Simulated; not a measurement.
# Quasiparticle gap of C3N4 (graphitic carbon nitride, triazine, flat), part 2 of 2

Aim: the quasiparticle gap of C3N4 (graphitic carbon nitride, triazine, flat), starting from HSE06.

HSE06, then G0W0 on it, plane waves, PAW. Known limits of the many-body steps: finite bands, screening cutoff and k mesh; no spin-orbit coupling in G0W0; screening cutoff under 40 eV.

So far. Step 2 (The starting point: HSE06): Over mesh and listed points the gap is 3.239 eV, direct, at k = Γ. The program's warnings for this run: xc potential rough in thin density.

In doubt: masses and optical values from hybrid runs of this build are listed as unsure, which bears on the screening that GW takes from such a start.

### 3. One-shot GW

G0W0 replaces the xc potential by a self-energy built once from the orbitals of the start. Levels are corrected in the window of bands that the input names, at points of the mesh.

This step: G0W0 on HSE06, plane waves, PAW; PAW set soft_1.

File input.yaml:

```yaml
crystal:
  lattice:
    - [4.7816677628, 0.0, 0.0]
    - [-2.3908338814, 4.141045755, 0.0]
    - [0.0, 0.0, 23.2]
  atoms:
    - { symbol: C, position: [0.1865246384, 0.8432623192, 0.5] }
    - { symbol: C, position: [0.6567376808, 0.3134753616, 0.5] }
    - { symbol: C, position: [0.6567376808, 0.8432623192, 0.5] }
    - { symbol: "N", position: [0.3368037031, 0.1631962969, 0.5] }
    - { symbol: "N", position: [0.3368037031, 0.6736074062, 0.5] }
    - { symbol: "N", position: [0.8263925938, 0.1631962969, 0.5] }
    - { symbol: "N", position: [0.8333333333, 0.6666666667, 0.5] }
  periodic: [true, true, false]
kpoints:
  mp_grid: { grid: [3, 3, 1] }
hamiltonian:
  xc: hse06
  pseudopotentials: { kind: paw, paw: { folder: soft_1 } }
scf:
  occupations: { method: fixed }
gw:
  n_empty_bands: 254
  ecut_chi: 39.0
  qp_bands: [v2, c2]
  qp_kpoints: band_edges
  screening: { model: contour_deformation }
```

Command:

```bash
> dft run input.yaml --threads 4 --pin off --max-ram 17510MiB --backend cpu --events-out ev --progress --plain --runs-dir out
```

Numbers of over 12 decimals in the logs are rounded to 6 here.

What it wrote:

```text
[...]
Crystal: 7 atoms, lattice volume = 459.386 Å³
Basis set: ecut = 420 eV, 8879 PW (Γ)
Bands: 23, of which v1, the nominal top of the filled ones, is band 16 counted from 1 (15 counted from 0)
Symmetry: 12 space group operations
[...]
k-points: 3 of 9 (time reversal used)
[...]
SCF iter   6: F=-2286.272266 eV  HF=-2286.272226 eV  |F-HF|=4.02e-5  |Δ(HF+E_count)|=   5.07e-4  Δρ=3.76e-4  dr2=1.87e-4  ethr=1.34e-5  ⟨swp⟩=3.3  Hψ=163  notcnv=0  defer=1
SCF 1 stopped early in 6 iterations: F = -2286.272266 eV  dr2 = 1.87e-4
[...]
Frozen-core exchange: fock
SCF iter   1: F=—  HF=-2285.575333 eV  |F-HF|=—  |Δ(HF+E_count)|=         —  Δρ=4.27e-3  dr2=5.45e-2  ethr=5.85e-6  ⟨swp⟩=14.3  Hψ=431  notcnv=0
[...]
SCF iter   6: F=-2285.567475 eV  HF=-2285.567475 eV  |F-HF|=3.48e-7  |Δ(HF+E_count)|=   1.21e-5  Δρ=1.63e-5  dr2=2.64e-6  ethr=8.07e-8  ⟨swp⟩=3.3  Hψ=204  notcnv=0  defer=2
SCF 2 stopped early in 6 iterations: F = -2285.567475 eV  dr2 = 2.64e-6
[...]
hybrid outer 1: dexx = +1.554e-2 eV, tail = 4.31e-5 eV
[...]
Frozen-core exchange: fock
SCF iter   1: F=—  HF=-2285.567536 eV  |F-HF|=—  |Δ(HF+E_count)|=         —  Δρ=2.66e-5  dr2=1.09e-6  ethr=6.74e-7  ⟨swp⟩=4.0  Hψ=178  notcnv=0
[...]
SCF iter   3: F=-2285.567536 eV  HF=-2285.567536 eV  |F-HF|=1.33e-8  |Δ(HF+E_count)|=   4.03e-9  Δρ=2.58e-6  dr2=7.02e-8  ethr=4.51e-10  ⟨swp⟩=3.7  Hψ=210  notcnv=0
SCF 3 converged in 3 iterations: F = -2285.567536 eV  dr2 = 7.02e-8
[...]
NSCF: frozen V_eff on 3 k-points
Exchange-term sweep: 0 of 3 (spin, k) points
Exchange-term sweep: 1 of 3 (spin, k) points
Exchange-term sweep: 2 of 3 (spin, k) points
Exchange-term sweep: 3 of 3 (spin, k) points
G₀W₀ screening: q 1/3
[... further progress lines ...]
[...]
Free energy (F): -2285.567537 eV
Frozen-core exchange: fock
[...]
Internal energy: -2285.567537 eV  (E = F + TS)
E sigma→0 (E₀):  -2285.567537 eV
Fermi energy:    -5.685202 eV
[...]
--- Band table (eV) ---
  k-point 0: bands = [... 12 lower, -8.9693, -8.1049, -5.6852, -5.6852, -2.4458, -2.4458, -0.7267, -0.1111]
  k-point 1: bands = [... 12 lower, -9.1570, -7.7066, -7.4968, -6.0464, -1.8044, -0.7484, 0.2316, 0.8622]
  k-point 2: bands = [... 12 lower, -9.4366, -9.3530, -6.8871, -6.8305, -2.0106, 0.8039, 1.9012, 2.0504]
  the weakly bound empty levels are not read free of the cell's end (exact_exchange)
  guard bands above this table: 3 of the run's 23 bands. The solve was not asked for them (output.publish_guard_bands: true or output.eigenvalues: true publishes all)
--- G₀W₀: contour deformation, 5 samples at zero and on the imaginary axis and 1 off it, 9 q-points, 254 empty bands' worth ---
  eigenvalues of the whole cell's RPA ε∞ on this k-mesh (on a slab, of 1 + 4πα/V) = 1.0705, 1.4889, 1.4889; static W/v taken at q = 0 is 0.779108
  gw.qp_kpoints: band_edges: 3 of 3 stored k-points solved, in 1 pass; an edge of the gap read off the rows below is read off those points alone
  `?` marks the rows in doubt; gw_qp.tsv's column doubts and the gw_qp event give each row's grounds
    ik  band        ε_KS         Σx   Σc(E_QP)       V_xc       Z   E_QP_lin       E_QP  E_QP is
     0    15     -5.6852   -24.4300     3.6790   -20.6306  0.8042    -5.8058    -5.8056  root
     0    16     -5.6852   -24.4300     3.6790   -20.6306  0.8042    -5.8058    -5.8056  root
     0    17     -2.4458   -10.0060    -2.5324   -14.4256  0.8301    -0.5095    -0.5586  root
     0    18     -2.4458   -10.0060    -2.5324   -14.4256  0.8301    -0.5095    -0.5586  root
     1    15     -7.4968   -20.0075     2.3111   -17.5500  0.8093    -7.6435    -7.6431  root
     1    16     -6.0464   -24.3570     3.7580   -20.4502  0.7990    -6.1955    -6.1952  root
     1    17     -1.8044   -10.4574    -2.7110   -15.1581  0.8216     0.2515     0.1852  root
     1    18     -0.7484    -9.9423    -2.9746   -14.8563  0.8150     1.2675     1.1909  root
     2    15     -6.8871   -20.1399     2.0647   -17.9867  0.8150    -6.9756    -6.9755  root
     2    16     -6.8305   -23.9239     3.8430   -19.8892  0.7867    -7.0228    -7.0222  root
     2    17     -2.0106   -10.0118    -2.6584   -14.6377  0.8255     0.0164    -0.0432  root
     2    18      0.8039   -10.4080    -3.5687   -15.9171  0.7847     2.8967     2.7442  root ?
```

Elapsed: 2.6 min, on 4 threads of Arm Neoverse V1, shared host; peak memory 2.2 GiB.

This step gave:

```
bands summed                                    : 270
plane waves in the screening matrix             : 269
q-points in the mesh                            : 9
G0W0 gap over the corrected points              : 5.247 eV
k of the valence top                            : 0, 0, 0
k of the conduction bottom                      : 0, 0, 0
starting gap on the mesh                        : 3.239 eV
Z at the valence top                            : 0.8042
Z at the conduction bottom                      : 0.8301
least direct G0W0 gap over the corrected points : 5.247 eV
```

Over all 3 irreducible mesh points the G0W0 gap is 5.247 eV, direct, at k = Γ. The HSE06 gap of this run on the mesh is 3.239 eV. The two states that bound the G0W0 gap lie that far apart at the start, so the correction of the gap is 5.247 − 3.239 = +2.008 eV. The program marks 1 of the 12 corrected levels as in doubt (energies apart), neither edge state among them.

Labels follow the order of the start: v1 is the top filled band, c1 the lowest empty one; levels that stay degenerate share a row, the window can cut a multiplet, doubted levels are not marked in this list, bands outside the window were not corrected, and the list may be a part of the corrected levels. The levels before and after the correction (eV, zero at the valence-band top of each column):

|  | conduction bottom | valence top |
| --- | --- | --- |
| HSE06 | 3.24 | 0.00 |
| G0W0 | 5.25 | 0.00 |

|  | level | occupation | energy (eV) |
| --- | --- | --- | --- |
| HSE06 | Γ v2-v1 | 2 | 0.000 |
| HSE06 | Γ c1-c2 | 0 | 3.239 |
| G0W0 | Γ v2-v1 | 2 | 0.000 |
| G0W0 | Γ c1-c2 | 0 | 5.247 |

The parts of the quasiparticle energy for the two states that bound the G0W0 gap, in eV on the run's own scale (QP = start + Σx + Σc − Vxc, with Σc at the quasiparticle energy):

| edge | k | band | start | Σx | Σc | Vxc | Z | QP |
| --- | --- | --- | --- | --- | --- | --- | --- | --- |
| valence top | Γ | 15 | −5.685 | −24.430 | 3.679 | −20.631 | 0.804 | −5.806 |
| conduction bottom | Γ | 17 | −2.446 | −10.006 | −2.532 | −14.426 | 0.830 | −0.559 |

For a hybrid start, Vxc holds its share of exact exchange.

### 4. Side by side

Each gap is the least one over the points named; times are wall times on shared hosts, not benchmarks. A G0W0 time includes the run's own self-consistent start. Runs with listed points see these and the mesh alone, so an edge that moves elsewhere is missed.

| level | mesh | files, cutoff | bands summed, screening | points | gap (eV) | valence top | conduction bottom | least direct gap (eV) | time |
| --- | --- | --- | --- | --- | --- | --- | --- | --- | --- |
| HSE06 | 3×3×1 | soft_1 PAW, 420 eV | - | mesh and listed points | 3.239 | Γ | Γ | 3.239 | 42 s |
| G0W0@HSE06 | 3×3×1 | soft_1 PAW, 420 eV | 270, 39 eV | all 3 irreducible mesh points | 5.247 | Γ | Γ | 5.247 | 2.6 min |

### 5. What came out

| Quantity | Value |
| --- | --- |
| HSE06 gap over mesh and listed points | 3.239 eV, direct, at k = Γ |
| G0W0@HSE06 gap over all 3 irreducible mesh points | 5.247 eV, direct, at k = Γ |
| GW settings | 3×3×1 mesh, 254 empty bands, screening to 39 eV, PAW set soft_1 files |
| known limits | finite bands, screening cutoff and k mesh; no spin-orbit coupling in G0W0; screening cutoff under 40 eV |

What this shows: Over all 3 irreducible mesh points the G0W0 gap is 5.247 eV, direct, at k = Γ. The HSE06 gap of this run on the mesh is 3.239 eV. The two states that bound the G0W0 gap lie that far apart at the start, so the correction of the gap is 5.247 − 3.239 = +2.008 eV. The valence state moves by −5.806 − (−5.685) = −0.121 eV and the conduction state by −0.559 − (−2.446) = +1.887 eV, on the run's own scale; how far single levels stand from their limit in bands is not shown. Both edges that HSE06 shows over mesh and listed points lie at k points where levels were corrected. Levels at other points were not corrected, so a lower G0W0 gap elsewhere in the zone is not ruled out. No second run with other bands and screening cutoff is shown, so the distance to the basis limit is not known. On another start, G0W0@PBE runs of this series (3×3×1 mesh, soft_1 PAW; not shown as steps) give 4.994 eV with 105 bands and 19.5 eV, 4.384 eV with 270 bands and 39 eV, 4.208 eV with 562 bands and 65 eV and 4.178 eV with 1020 bands and 97.5 eV. The program doubts an edge level of G0W0@PBE with 105 bands (3×3×1, soft_1 PAW). The program doubts an edge level of G0W0@PBE with 270 bands (3×3×1, soft_1 PAW). G0W0 on other starts in this series, not shown as steps and not all at these settings: 4.384 eV on PBE (3×3×1, soft_1 PAW, 270 bands, 39 eV). The program doubts an edge level of G0W0@PBE with 270 bands (3×3×1, soft_1 PAW). For the G0W0 step: the program marks 1 of the 12 corrected levels as in doubt (energies apart), neither edge state among them. The G0W0 runs are scalar-relativistic. No pair of G0W0 runs that differ in the mesh alone is shown (3×3×1 is a supercell whose nearest images lie 14 Å apart), so the error from the mesh is not known here. G0W0 is shown with one set of atomic data (soft_1 PAW), so the error from the files is not known here. A screening cutoff under 40 eV is crude: G0W0@HSE06 with 270 bands at 39 eV.

[Paths, hosts, dates, memory and timing lines, banners, echoed tables and standing remarks are left out of the program output.]

[Logs are printed without paths, hosts, clocks, repeated set-up lines and the standing remarks that a program may print on its own settings, such as how far it seeks lower states.]

[Runs of the session that timed out or met a known fault of the program may be left out.]

[Cells called generated may have been cut or substituted from an entry of the Crystallography Open Database or the Materials Project.]

[Hosts, paths, dates, database ids (printed as entryN), source tags and the programs' standing remarks are cut or masked in the printed files.]
